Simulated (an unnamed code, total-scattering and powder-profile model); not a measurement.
## Reading a pair distribution function

The sample is crystalline ZnCu2Se4. G(r) = 4πr[ρ(r) − ρ₀] is calculated in real space: each pair gives a Gaussian of variance (Ui + Uj)(1 − δ₂/r² + Qbroad²r²) and weight bi bj/⟨b⟩², damped by exp(−(Qdamp r)²/2) and cut at Qmax. Settings: X-ray weights (bi = Z), Uiso Se 0.0058, Zn 0.0051, Cu 0.0062 Å², Qmax 25 Å⁻¹, Qdamp 0.02 Å⁻¹, Qbroad 0.017 Å⁻¹, δ₂ 2 Å², r up to 15.0 Å.

```text
 0.90  -0.60   1.00  -0.66   1.10  -0.72   1.20  -0.79
 1.30  -0.84   1.40  -0.92   1.50  -0.98   1.60  -1.05
 1.70  -1.12   1.80  -1.18   1.90  -1.25   2.00  -1.31
 2.10  -1.37   2.20  -1.43   2.30  -1.19   2.40   0.44
 2.50   3.23   2.60   4.40   2.70   2.90   2.80   0.47
 2.90  -1.13   3.00  -1.46   3.10  -1.42   3.20  -1.24
 3.30  -0.85   3.40  -0.36   3.50   0.57   3.60   0.86
 3.70   0.72   3.80   1.63   3.90   1.53   4.00  -0.41
 4.10  -1.60   4.20  -1.27   4.30  -0.59   4.40  -0.12
 4.50   1.09   4.60   2.87   4.70   2.95   4.80   0.99
 4.90  -0.90   5.00  -1.36   5.10  -1.08   5.20  -1.39
 5.30  -2.12   5.40  -2.48   5.50  -2.50   5.60  -2.47
 5.70  -1.70   5.80  -0.41   5.90   0.44   6.00   1.58
 6.10   2.24   6.20   1.62   6.30   1.61   6.40   1.57
 6.50   1.46   6.60   3.10   6.70   3.94   6.80   2.32
 6.90   0.18   7.00  -0.92   7.10  -0.74   7.20  -1.04
 7.30  -2.53   7.40  -3.52   7.50  -3.10   7.60  -1.96
 7.70  -1.19   7.80  -0.91   7.90  -1.02   8.00  -0.94
 8.10   0.55   8.20   2.02   8.30   1.85   8.40   1.03
 8.50   0.76   8.60   1.30   8.70   1.25   8.80   0.42
 8.90   0.56   9.00   0.88   9.10   0.33   9.20  -0.34
 9.30  -0.81   9.40  -0.79   9.50  -0.57   9.60  -0.82
 9.70  -0.69   9.80   0.02   9.90  -0.04  10.00  -0.07
10.10   1.43  10.20   2.28  10.30   0.81  10.40  -0.55
10.50  -0.51  10.60  -0.89  10.70  -1.96  10.80  -2.30
10.90  -2.06  11.00  -1.58  11.10  -0.23  11.20   1.27
11.30   1.52  11.40   0.70  11.50   0.56  11.60   1.56
11.70   1.54  11.80   0.26
```
(pairs of r in Å and G in Å⁻²)

**Question.** Assign the peaks at low r and give the coordination.

| maximum (Å) | G (Å⁻²) | heaviest pairs near it |
| --- | --- | --- |
| 2.59 | 4.4 | Se–Cu 2.493 to 2.696 Å, 3 per Se on average; Se–Zn 2.590 to 2.677 Å, 1.5 per Se on average |
| 3.85 | 1.9 | Se–Se 3.772 to 3.878 Å, 6 per Se on average; Cu–Cu 3.882 Å, 2 per Cu on average |

Weights bi bj/⟨b⟩² an atom pair: Se–Se 1.13, Se–Zn 1.00, Se–Cu 0.96, Zn–Zn 0.88, Zn–Cu 0.85, Cu–Cu 0.82.

Further pairs under 3.3 Å, not among the heaviest above: Zn–Cu 2.810 Å, 2 per Zn; Se–Se 3.055 Å, 0.5 per Se; Se–Se 3.261 Å, 1 per Se.

Some elements scatter nearly alike (Se and Zn; Se and Cu; Zn and Cu), so their split among the neighbours comes from the model, not from G(r).

Below the shortest distance G follows −4πρ₀r with ρ₀ = 0.0522 Å⁻³, a slope of -0.656 Å⁻³. The cut at Qmax adds ripples of period 2π/Qmax = 0.25 Å.

The structure:

Space group C2/m (no. 12), a = 12.0365 Å, b = 3.8815 Å, c = 6.5765 Å, β = 119.22°.

| site | atom | x | y | z |
| --- | --- | --- | --- | --- |
| 4i | Se | 0.6347 | 0 | 0.9731 |
| 4i | Se | 0.8832 | 0 | 0.5338 |
| 2a | Zn | 0 | 0 | 0 |
| 4i | Cu | 0.7340 | 0 | 0.7174 |

The structure is made up (other elements in a known structure type) and was relaxed with DFT (PBE) in that symmetry; it need not be stable.

Run time: 2.4 min on 4 threads of Intel Xeon Platinum 8488C (Sapphire Rapids), shared host (unnamed code, cell relaxation, PBE, spin-polarised, ZnCu2Se4, 7 atoms, k-mesh 8×8×5, cutoff 420 eV).

[Logs are printed without paths, hosts, clocks, repeated set-up lines and the standing remarks that a program may print on its own settings, such as how far it seeks lower states.]

[A formula made up here can match a known compound.]
